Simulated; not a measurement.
# A low-energy model for KNiF3 (cubic perovskite) (Pm-3m): bands, U and J

Aim: U, U′ and J for the Ni d shell of KNiF3 (cubic perovskite) (Pm-3m).

Calculated with an electronic-structure code; non-magnetic LDA, then constrained RPA, plane waves, PAW.

## Step 1: The structure

The structure is cubic, space group Pm-3m (No. 221). The conventional cell has a = 3.875 Å, b = 3.875 Å, c = 3.875 Å, α = 90.00°, β = 90.00°, γ = 90.00°. Nearest to K lie 12 F at 2.74 Å. Nearest to Ni lie 6 F at 1.94 Å. Nearest to F lie 2 Ni at 1.94 Å and 4 K at 2.74 Å. Farther neighbours and most contacts between anions are not listed.

The structure was relaxed with LDA. The structure type comes from a generator and need not be one that this composition takes. The structure was generated from a model, not taken from a measurement. The runs that relaxed it are not among those shown. The program's search for lower electronic states was switched off, so nothing shows that the state found is the lowest. The default PAW set here is soft_2. Its files were made with PBE.

## Step 2: LDA bands and orbital weights

This step: DFT, LDA, plane waves, PAW.

File input.yaml:

```yaml
crystal:
  lattice:
    - [0.0, -3.87496653, 0.0]
    - [0.0, 0.0, 3.87496653]
    - [-3.87496653, 0.0, 0.0]
  atoms:
    - { symbol: K, position: [0.0, 0.0, 0.0] }
    - { symbol: Ni, position: [0.5, 0.5, 0.5] }
    - { symbol: F, position: [0.5, 0.5, 0.0] }
    - { symbol: F, position: [0.5, 0.0, 0.5] }
    - { symbol: F, position: [0.0, 0.5, 0.5] }
kpoints:
  mp_grid: { grid: [6, 6, 6] }
  band_path:
    path:
      - [[0.0, 0.0, 0.0], [0.0, 0.5, 0.0], [0.5, 0.5, 0.0], [0.0, 0.0, 0.0], [0.5, 0.5, 0.5], [0.0, 0.5, 0.0]]
      - [[0.5, 0.5, 0.5], [0.5, 0.5, 0.0]]
    npoints: 10
hamiltonian:
  xc: lda
scf:
  occupations: { method: gaussian, width: 0.08 }
  n_extra_bands: 19
  max_iter: 150
  lower_state_search: "off"
output:
  eigenvalues: true
  forces: true
  stress: true
  fatbands: true
  write_density: true
  write_potential: true
  elf: true
  volumetric_format: npy
```

Started as:

```
$ dft run input.yaml --threads 8 --pin off --max-ram 14745MiB --backend cpu --events-out ev --progress --plain --runs-dir out
```

Numbers of over 12 decimals in the logs are rounded to 6 here.

What it wrote:

```text
scf.n_extra_bands = 19 over 24 filled bands (N_el = 48.0): the run solves 43 bands
Engine: dft, aarch64-unknown-linux-gnu
Pseudopotentials: kind: paw
Pseudopotential: K, paw, valence charge 9, recommended cutoff 420 eV (normal), K.paw
Pseudopotential: Ni, paw, valence charge 18, recommended cutoff 420 eV (normal), Ni.paw
Pseudopotential: F, paw, valence charge 7, recommended cutoff 420 eV (normal), F.paw
Functional definition: SPW92
  exchange = slater_x
  correlation = pw_c
Crystal: 5 atoms, lattice volume = 58.184 Å³
Basis set: ecut = 420 eV, 1141 PW (Γ)
Bands: 43, of which v1, the nominal top of the filled ones, is band 24 counted from 1 (23 counted from 0)
Symmetry: 48 space group operations
Space group: Pm-3m (ITA 221), of the structure as read, at distance tolerance 3.9e-5 Å
k-points: 20 of 216
Non-local potential: K, projectors of the file, l = 0: 3, l = 1: 2, l = 2: 2
Non-local potential: Ni, projectors of the file, l = 0: 3, l = 1: 2, l = 2: 3, l = 3: 1
Non-local potential: F, projectors of the file, l = 0: 2, l = 1: 2, l = 2: 1
PAW form: soft (Blöchl's): semilocal exchange-correlation on the pseudo side does not see the compensation charge
PAW frozen core: K, regenerated for the run's functional, and the local potential with it (the file was generated under x = pbe(κ = 0.804, μ = 0.219515), c = pbe(β = 0.066725))
PAW frozen core: Ni, regenerated for the run's functional, and the local potential with it (the file was generated under x = pbe(κ = 0.804, μ = 0.219515), c = pbe(β = 0.066725))
PAW frozen core: F, regenerated for the run's functional, and the local potential with it (the file was generated under x = pbe(κ = 0.804, μ = 0.219515), c = pbe(β = 0.066725))
PAW one-centre angular grid: K, 110 points (default); XC on 64 Gauss nodes
PAW one-centre angular grid: Ni, 590 points (default); XC on 64 Gauss nodes
PAW one-centre angular grid: F, 110 points (default); XC on 64 Gauss nodes
Initial density: superposition of atomic densities (neutral atoms: chi_scale 0, normalization atom), corrected by the library's trained network
Initial wavefunctions: pseudopotential atomic-orbital guess
Functional: x = slater, c = lda
SCF iter   1: F=—  HF=-9653.242666 eV  |F-HF|=—  |Δ(HF+E_count)|=         —  Δρ=2.36e-2  dr2=1.95e-1  ethr=1.77e-3  ⟨swp⟩=5.5  Hψ=3778  notcnv=0  defer=155
preconditioner: auto → LDOS  [insulator: Δε(μ)=0.138 eV  Ē_g=22.511 eV  σ=0.080 eV  W_gap=0.63  n_scr=18 (ndim 8)  ℏωp=30.8 eV  f_vac=0.045  D(μ)=1.60/eV (n_scr^D=6)  ε∞_Penn≈2.9  β→1.0]
SCF iter   2: F=—  HF=-9653.311552 eV  |F-HF|=—  |Δ(HF+E_count)|=   6.89e-2  Δρ=3.51e-2  dr2=3.65e-1  ethr=4.07e-4  ⟨swp⟩=2.4  Hψ=1648  notcnv=0  defer=240
SCF iter   3: F=—  HF=-9653.185537 eV  |F-HF|=—  |Δ(HF+E_count)|=   1.26e-1  Δρ=9.02e-3  dr2=2.30e-2  ethr=4.07e-4  ⟨swp⟩=2.0  Hψ=1109  notcnv=0  defer=240
SCF iter   4: F=—  HF=-9653.177150 eV  |F-HF|=—  |Δ(HF+E_count)|=   8.39e-3  Δρ=2.63e-4  dr2=2.97e-5  ethr=4.79e-5  ⟨swp⟩=2.0  Hψ=1122  notcnv=0  defer=240
SCF iter   5: F=—  HF=-9653.177156 eV  |F-HF|=—  |Δ(HF+E_count)|=   6.06e-6  Δρ=1.30e-4  dr2=5.58e-6  ethr=6.18e-8  ⟨swp⟩=2.0  Hψ=1259  notcnv=0  defer=240
SCF iter   6: F=—  HF=-9653.177155 eV  |F-HF|=—  |Δ(HF+E_count)|=   1.13e-6  Δρ=2.58e-5  dr2=3.18e-7  ethr=1.16e-8  ⟨swp⟩=2.1  Hψ=735  notcnv=0  defer=240
SCF iter   7: F=-9653.177155 eV  HF=-9653.177155 eV  |F-HF|=7.67e-8  |Δ(HF+E_count)|=   9.42e-8  Δρ=1.35e-5  dr2=8.25e-8  ethr=2.08e-10  ⟨swp⟩=14.2  Hψ=6400  notcnv=0
SCF 1 converged in 7 iterations: F = -9653.177155 eV  dr2 = 8.25e-8
  greatest PAW one-centre occupation: 1.002 electrons in one spin orbital (limit 2), on the Ni atom at site 1 (counted from 0), in its partial waves of l = 1
NSCF: frozen V_eff on 62 k-points
SCF converged after 7 iterations
Free energy (F): -9653.177155 eV
Harris-Foulkes:  -9653.177155 eV  (|F-HF|=7.67e-8)
Internal energy: -9653.172080 eV  (E = F + TS)
E sigma→0 (E₀):  -9653.174618 eV
Entropy (-TS):   -0.005075 eV (-1.015 meV/atom)
Fermi energy:    8.098914 eV
--- Per-component energies (eV) ---
  E_band       = -574.384805
  E_kinetic    = 1150.935038
  E_local      = -6958.817300  (includes V_loc(G=0)·N_el)
  E_nonlocal   = 890.910019
  E_hartree    = 2840.535034
  E_xc         = -450.470828
  E_vxc        = -574.523839  (∫ρ·V_xc dr)
  E_paw        = -2872.411634  (= ΣΔE_a)
  E_vpaw       = -763.984786  (= ΣTr[D̂ρ^β])
  E_aug_tail   = 0.006208  (compensation charges beyond the density's cutoff)
  E_ewald      = -4254.889992
  E_core_change = 1.031376  (= ΣΔE_core)
  E_smearing   = -0.005075  (= −TS)
  E_closure    = -0.000000  (closes the sum)
  Σ components = -9653.177155   (vs F -9653.177155, Δ=0.00e0)
--- Forces (eV/Å), atoms counted from 1 ---
  atom   1  K      0.00000000     0.00000000     0.00000000
  atom   2  Ni    -0.00000000     0.00000000     0.00000000
  atom   3  F     -0.00000000    -0.00000000    -0.00000000
  atom   4  F     -0.00000000    -0.00000000    -0.00000000
  atom   5  F     -0.00000000     0.00000000    -0.00000000
  max |Σ_I F_I| component: 1.24e-28 eV/Å
--- Stress (GPa, compression-positive) ---
       -0.001626      -0.000000      -0.000000
       -0.000000      -0.001626       0.000000
       -0.000000       0.000000      -0.001626
  P = ⅓ Tr σ = -0.0016 GPa (-0.016 kbar)
--- Band table (eV; the first three rows and the last of 20) ---
  k-point 0: bands = [... 20 lower, 6.6496, 6.6496, 6.6496, 7.1238, 7.1238, 11.6270, 14.4739, 14.4739, ... 15 higher]
  k-point 1: bands = [... 20 lower, 6.6557, 6.8424, 6.8424, 7.1245, 7.4941, 12.1637, 14.7420, 14.8136, ... 15 higher]
  k-point 2: bands = [... 20 lower, 6.6678, 7.1260, 7.1843, 7.1843, 8.0208, 13.4927, 15.3067, 15.3890, ... 15 higher]
  k-point 19: bands = [... 20 lower, 7.6678, 7.6678, 7.6678, 9.4425, 9.4425, 14.9497, 14.9497, 14.9497, ... 15 higher]
```

The job ended after 1.4 s (8 threads of Arm Neoverse V2, shared host; peak memory 0.43 GiB; 9.2 s of CPU time).

In the SCF lines HF is the Harris–Foulkes energy and dr2 the Hartree energy of the density residual, in eV; the loop may stop once dr2 is under the threshold and the program's other checks hold. Hψ counts applications of the Hamiltonian.

This step gave:

- pressure: -0.001626 GPa

The electronic bands at the labelled points (eV, zero at the Fermi level):

```
    point  band 21  band 22  band 23  band 24  band 25  band 26  band 27  band 28
        Γ    -1.45    -1.45    -1.45    -0.98    -0.98     3.53     6.38     6.38
  halfway    -1.44    -1.08    -1.08    -0.97    -0.32     4.67     6.92     7.05
        X    -1.43    -0.97    -0.76    -0.76     0.12     6.70     6.91     7.51
  halfway    -1.07    -0.76    -0.64    -0.63     0.71     7.17     7.41     8.15
        M    -0.76    -0.76    -0.54    -0.46     1.34     7.40     8.27     9.34
  halfway    -1.09    -1.06    -0.87    -0.68     0.20     5.51     7.37     7.74
        Γ    -1.45    -1.45    -1.45    -0.98    -0.98     3.53     6.38     6.38
  halfway    -0.88    -0.84    -0.84     0.19     0.19     6.05     7.91     7.91
        R    -0.43    -0.43    -0.43     1.34     1.34     6.85     6.85     6.85
  halfway    -0.85    -0.63    -0.61     0.17     0.85     7.17     7.58     8.17
        X    -1.43    -0.97    -0.76    -0.76     0.12     6.70     6.91     7.51
jump to R    -0.43    -0.43    -0.43     1.34     1.34     6.85     6.85     6.85
  halfway    -0.61    -0.61    -0.45     0.46     1.34     7.14     7.67     7.67
        M    -0.76    -0.76    -0.54    -0.46     1.34     7.40     8.27     9.34
```

Of the projections kept (Ni 3d, F 2p), the largest for each band there; the rest of the weight can lie on other orbitals:

```
point     band 21     band 22     band 23     band 24     band 25    band 26    band 27    band 28
    Γ  Ni 3d 0.99  Ni 3d 0.99  Ni 3d 0.99  Ni 3d 0.96  Ni 3d 0.96          -          -          -
    X  Ni 3d 0.99  Ni 3d 0.96  Ni 3d 0.87  Ni 3d 0.87  Ni 3d 0.78  F 2p 0.08  F 2p 0.11  F 2p 0.01
    M  Ni 3d 0.87  Ni 3d 0.87  Ni 3d 0.88  Ni 3d 0.87  Ni 3d 0.68  F 2p 0.10  F 2p 0.02  F 2p 0.01
    Γ  Ni 3d 0.99  Ni 3d 0.99  Ni 3d 0.99  Ni 3d 0.96  Ni 3d 0.96          -          -          -
    R  Ni 3d 0.86  Ni 3d 0.86  Ni 3d 0.86  Ni 3d 0.68  Ni 3d 0.68          -          -          -
    X  Ni 3d 0.99  Ni 3d 0.96  Ni 3d 0.87  Ni 3d 0.87  Ni 3d 0.78  F 2p 0.08  F 2p 0.11  F 2p 0.01
```

ELF in the ac plane at fractional y = 0.500, with atoms of Ni and F within 0.2 Å of it. It is the smooth field of the valence electrons, not physical close to the nuclei.

Ten even steps from '0' (0.01) to '9' (0.81), each cell a mean:
```
00038987997200
00015899974100
43101234320013
87410111110158
99721333321389
78831367521598
68831368621597
99821345421499
99511121211279
64101122210025
10003678752001
00037998996200
00048975898300
```
Columns run along a (3.9 Å), rows up along c (3.9 Å). Atoms in or near the plane, at fractional coordinates: Ni at (0.50, 0.50), F at (0.50, 0.00), F at (0.00, 0.50).

Valence density in the ac plane at fractional y = 0.500, with atoms of Ni and F within 0.2 Å of it. It is the smooth field of the valence electrons, not physical close to the nuclei.

Ten steps, logarithmic in the rise over the least value, from '_' (0 e/Å³) to '@' (47 e/Å³), each cell a mean:
```
________..==++**++--..______
________..::--==--::________
__________....::....________
::..______..::::::..____....
==--::....--++**++::....::==
**++--..::++%%@@##==..::==**
##**--..::**@@@@%%==::::==**
++==::....==**##**--....--++
::::..__..::------..____..::
__________..........________
__________..::--::..________
________..--++++++::..______
________::==**##**--..______
```
Columns run along a (3.9 Å), rows up along c (3.9 Å). Atoms in or near the plane, at fractional coordinates: Ni at (0.50, 0.50), F at (0.50, 0.00), F at (0.00, 0.50).

## Step 3: Constrained RPA: Ni d, bands v4 to c1, 6×6×6 mesh, medium accuracy

Constrained RPA screens the interaction with every transition except those inside the target bands, which a later many-body model would treat itself.

This step: constrained RPA on LDA, plane waves, PAW.

input.yaml, the sections that differ from step 2:

```yaml
kpoints:
  mp_grid: { grid: [6, 6, 6] }
output:
  crpa:
    kmesh: [6, 6, 6]
    target_bands: [v4, c1]
    projections: [{ species: Ni, l: d, shell: 3 }]
  local_orbitals:
    kmesh: [6, 6, 6]
    orbitals: [{ species: Ni, l: d, shell: 3 }]
    window: { bands: [v4, c1] }
    seedname: lo
# crystal, hamiltonian, scf: as in step 2
```

What it wrote:

```text
[...]
Crystal: 5 atoms, lattice volume = 58.184 Å³
Basis set: ecut = 420 eV, 1141 PW (Γ)
Bands: 43, of which v1, the nominal top of the filled ones, is band 24 counted from 1 (23 counted from 0)
Symmetry: 48 space group operations
[...]
k-points: 20 of 216
[...]
SCF iter   1: F=—  HF=-9653.242669 eV  |F-HF|=—  |Δ(HF+E_count)|=         —  Δρ=2.36e-2  dr2=1.95e-1  ethr=1.77e-3  ⟨swp⟩=5.5  Hψ=3778  notcnv=0  defer=155
[...]
SCF iter   7: F=-9653.177155 eV  HF=-9653.177155 eV  |F-HF|=7.80e-8  |Δ(HF+E_count)|=   9.43e-8  Δρ=1.36e-5  dr2=8.39e-8  ethr=2.08e-10  ⟨swp⟩=9.3  Hψ=4080  notcnv=0
SCF 1 converged in 7 iterations: F = -9653.177155 eV  dr2 = 8.39e-8
[...]
NSCF: frozen V_eff on 23 k-points
[...]
cRPA screening: q 1/216
cRPA screening: q 2/216
cRPA screening: q 8/216 (q-point 3)
cRPA screening: q 14/216 (q-point 4)
cRPA screening: q 17/216 (q-point 8)
cRPA screening: q 29/216 (q-point 9)
cRPA screening: q 53/216 (q-point 10)
cRPA screening: q 65/216 (q-point 15)
cRPA screening: q 77/216 (q-point 16)
cRPA screening: q 89/216 (q-point 22)
cRPA screening: q 92/216 (q-point 44)
cRPA screening: q 100/216 (q-point 45)
cRPA screening: q 124/216 (q-point 46)
cRPA screening: q 136/216 (q-point 51)
cRPA screening: q 160/216 (q-point 52)
cRPA screening: q 184/216 (q-point 58)
cRPA screening: q 190/216 (q-point 87)
cRPA screening: q 198/216 (q-point 88)
cRPA screening: q 210/216 (q-point 94)
cRPA screening: q 216/216 (q-point 130)
SCF converged after 7 iterations
Free energy (F): -9653.177155 eV
[...]
Internal energy: -9653.172080 eV  (E = F + TS)
E sigma→0 (E₀):  -9653.174618 eV
Entropy (-TS):   -0.005075 eV (-1.015 meV/atom)
Fermi energy:    8.098914 eV
[...]
--- Band table (eV; the first three rows and the last of 20) ---
  k-point 0: bands = [... 20 lower, 6.6496, 6.6496, 6.6496, 7.1238, 7.1238, 11.6270, 14.4739, 14.4739, ... 15 higher]
  k-point 1: bands = [... 20 lower, 6.6557, 6.8424, 6.8424, 7.1245, 7.4941, 12.1637, 14.7420, 14.8136, ... 15 higher]
  k-point 2: bands = [... 20 lower, 6.6678, 7.1260, 7.1842, 7.1842, 8.0208, 13.4927, 15.3067, 15.3890, ... 15 higher]
  k-point 19: bands = [... 20 lower, 7.6678, 7.6678, 7.6678, 9.4425, 9.4425, 14.9497, 14.9497, 14.9497, ... 15 higher]
--- cRPA (band scheme, projected local orbitals): target bands 21..25 (1-based), 5 Wannier function(s), 6×6×6 mesh, 50 bands' worth read of 55 solved, ecut_chi 136.0 eV, v(q+G=0) probe_charge, pair densities all_electron ---
  bands read: the sum over 50 bands ends inside a degenerate multiplet in 7 slots, whose members it reads at an even weight; the widest, k=129: bands 49 to 51 (counted from 1) at 2/3 each
  χ-basis size per q: N_G = 196..228
  window electrons = 8.0000, filled by tetrahedron_uncorrected; constrained ε̄⁻¹(q = 0, 0) head = 0.420767; min gauge Gram eig = 0.6774
  Kanamori averages over each shell's own Wannier functions (sites counted from 0, functions from 1):
    Site 1, 3D, 5 of 5 d orbitals (Wannier functions 1, 2, 3, 4, 5; wannier90's mr 1, 2, 3, 4, 5):
      screened: U = 8.2766 eV, U' = 6.9773 eV, J = 0.6484 eV
      screened d-shell averages: U_bar = F0 = 7.2372 eV, J_bar = 0.9083 eV
      screened, to within: U = 2.8e-2 eV, U' = 2.8e-2 eV, J = 1.1e-3 eV
      screened d-shell averages, to within: U_bar = 2.7e-2 eV, J_bar = 1.5e-3 eV
      bare: V = 23.2496 eV, V' = 21.6420 eV, J = 0.7804 eV
      bare d-shell averages: V_bar = F0 = 21.9635 eV, J_bar = 1.1020 eV
  Hermiticity witness max|P − P†| over intra, direct and exchange elements: 8.88e-15 eV (screened), 1.57e-19 eV (bare)
  Reality witness max|Im| over intra, direct and exchange elements: 1.02e-18 eV (screened), 3.86e-18 eV (bare)
```

Run time: 3.6 min. Hardware: 8 threads; peak memory 0.83 GiB.

Numbers from this step:

- U: 8.277 eV
- U prime (inter-orbital): 6.977 eV
- J: 0.6484 eV
- bare V: 23.25 eV
- bare J: 0.7804 eV
- stated bound on U: 0.02780 eV
- U over bare V: 0.3560
- electrons in the window: 8.000
- head of the constrained inverse dielectric matrix: 0.4208
- least eigenvalue of the projection's overlap: 0.6774
- target functions: 5
- bands in the sums: 50
- r.m.s. miss of the model bands: 5.79e-4 eV
- width of the target bands: 2.793 eV
- weight of the projected orbitals in the window: 0.8658

On the Ni d shell, screening brings the on-site interaction from 23.2 eV down to U = 8.28 eV.

Kanamori averages over each shell's functions. Crpa shells, by row:

```
site  element  shell  orbitals  U (eV)  U' (eV)  J (eV)  bare V (eV)  bare V' (eV)  bare J (eV)  bound on U (eV)
   2       Ni     3D         5   8.277    6.977  0.6484        23.25         21.64       0.7804           0.0278
```

Density-density elements U_iijj, eV. U matrix, by row:

```
   orbital  Ni2 dz2  Ni2 dxz  Ni2 dyz  Ni2 dx2-y2  Ni2 dxy
   Ni2 dz2    8.012    7.197    7.197       6.496    6.671
   Ni2 dxz    7.197    8.453    7.048       6.847    7.048
   Ni2 dyz    7.197    7.048    8.453       6.847    7.048
Ni2 dx2-y2    6.496    6.847    6.847       8.012    7.373
   Ni2 dxy    6.671    7.048    7.048       7.373    8.453
```

Exchange elements U_ijji, eV. J matrix, by row:

```
   orbital  Ni2 dz2  Ni2 dxz  Ni2 dyz  Ni2 dx2-y2  Ni2 dxy
   Ni2 dz2        -    0.512    0.512       0.758    0.777
   Ni2 dxz    0.512        -    0.708       0.689    0.708
   Ni2 dyz    0.512    0.708        -       0.689    0.708
Ni2 dx2-y2    0.758    0.689    0.689           -    0.423
   Ni2 dxy    0.777    0.708    0.708       0.423        -
```

Projected local orbitals of the target window. The electronic bands at the labelled points (eV, zero at the Fermi level; # counts the bands kept):

```
    point     #1     #2     #3     #4     #5
        Γ  -1.45  -1.45  -1.45  -0.98  -0.98
  halfway  -1.44  -1.08  -1.08  -0.97  -0.31
        X  -1.43  -0.97  -0.76  -0.76   0.12
  halfway  -1.07  -0.76  -0.63  -0.63   0.71
        M  -0.76  -0.76  -0.54  -0.46   1.34
  halfway  -1.09  -1.06  -0.87  -0.68   0.20
        Γ  -1.45  -1.45  -1.45  -0.98  -0.98
  halfway  -0.88  -0.85  -0.85   0.19   0.19
        R  -0.43  -0.43  -0.43   1.34   1.34
  halfway  -0.85  -0.63  -0.61   0.17   0.85
        X  -1.43  -0.97  -0.76  -0.76   0.12
jump to R  -0.43  -0.43  -0.43   1.34   1.34
  halfway  -0.61  -0.61  -0.45   0.46   1.34
        M  -0.76  -0.76  -0.54  -0.46   1.34
```

The same for Kohn-Sham, solved directly:

```
point     #1     #2     #3     #4     #5
    Γ  -1.45  -1.45  -1.45  -0.98  -0.98
    X  -1.43  -0.97  -0.76  -0.76   0.12
    M  -0.76  -0.76  -0.54  -0.46   1.34
    Γ  -1.45  -1.45  -1.45  -0.98  -0.98
    R  -0.43  -0.43  -0.43   1.34   1.34
    X  -1.43  -0.97  -0.76  -0.76   0.12
    R  -0.43  -0.43  -0.43   1.34   1.34
    M  -0.76  -0.76  -0.54  -0.46   1.34
```

The first set of electronic bands as a text plot (rows in eV):

```
    1.3 |              **                    *****        *******
    1.2 |             *  *                        *
    1.1 |            *                      *    * *
    0.9 |           *                                      *
    0.8 |                 *                *      * *
    0.7 |                                            *      *
    0.6 |                  **            **
    0.5 |          *                               *  *      *
    0.4 |         *
    0.2 |                    *          *              *
    0.1 |      ***                                  *   **
    0.0 |     *
   -0.1 |    *                *        *                      *
   -0.2 |                                            *
   -0.3 |   *                                                  *
   -0.5 |             ***      *     **     *******   *   *******
   -0.6 |           *********              *      ***       **
   -0.7 |  *      **       **** *   *    **        * ***      ***
   -0.8 | *    ***********     *        *           *   **
   -0.9 |*********  **    ****  ****    *               **
   -1.0 |   *                **        *             *
   -1.2 |          *          **     **               *
   -1.3 |  *      *            **   *                  *
   -1.4 |*********              ****                    **
         Γ      X      M          Γ            R        X|R     M
```

Onsite levels, by row:

```
   orbital  level less Fermi level (eV)
   Ni2 dz2                       0.1091
   Ni2 dxz                      -0.8485
   Ni2 dyz                      -0.8485
Ni2 dx2-y2                       0.1091
   Ni2 dxy                      -0.8485
```

Largest distinct elements between sites. Hoppings, by row:

```
      from          to    cell  distance (Å)   t (eV)
   Ni2 dz2     Ni2 dz2  0 -1 0         3.875   -0.381
Ni2 dx2-y2  Ni2 dx2-y2  0 0 -1         3.875  -0.2863
   Ni2 dz2  Ni2 dx2-y2  0 0 -1         3.875   0.1641
   Ni2 dyz     Ni2 dyz  -1 0 0         3.875  -0.1192
   Ni2 dz2     Ni2 dz2  -1 0 0         3.875  -0.0967
Ni2 dx2-y2  Ni2 dx2-y2  -1 0 1          5.48   0.0369
   Ni2 dz2     Ni2 dz2  0 -2 0          7.75  -0.0246
   Ni2 dz2     Ni2 dz2  0 1 -1          5.48   0.0244
   Ni2 dyz     Ni2 dyz  -1 1 0          5.48  -0.0228
   Ni2 dz2  Ni2 dx2-y2  0 -1 1          5.48  -0.0216
Ni2 dx2-y2  Ni2 dx2-y2  -2 0 0          7.75  -0.0185
   Ni2 dxy     Ni2 dz2  -1 0 1          5.48   0.0131
```

(Part 1 of 2 ends here.)

[Paths, hosts, dates, memory and timing lines, banners, echoed tables and standing remarks are left out of the program output.]

[Logs are printed without paths, hosts, clocks, repeated set-up lines and the standing remarks that a program may print on its own settings, such as how far it seeks lower states.]

[Runs of the session that timed out or met a known fault of the program may be left out.]

[Hosts, paths, dates, database ids (printed as entryN), source tags and the programs' standing remarks are cut or masked in the printed files.]
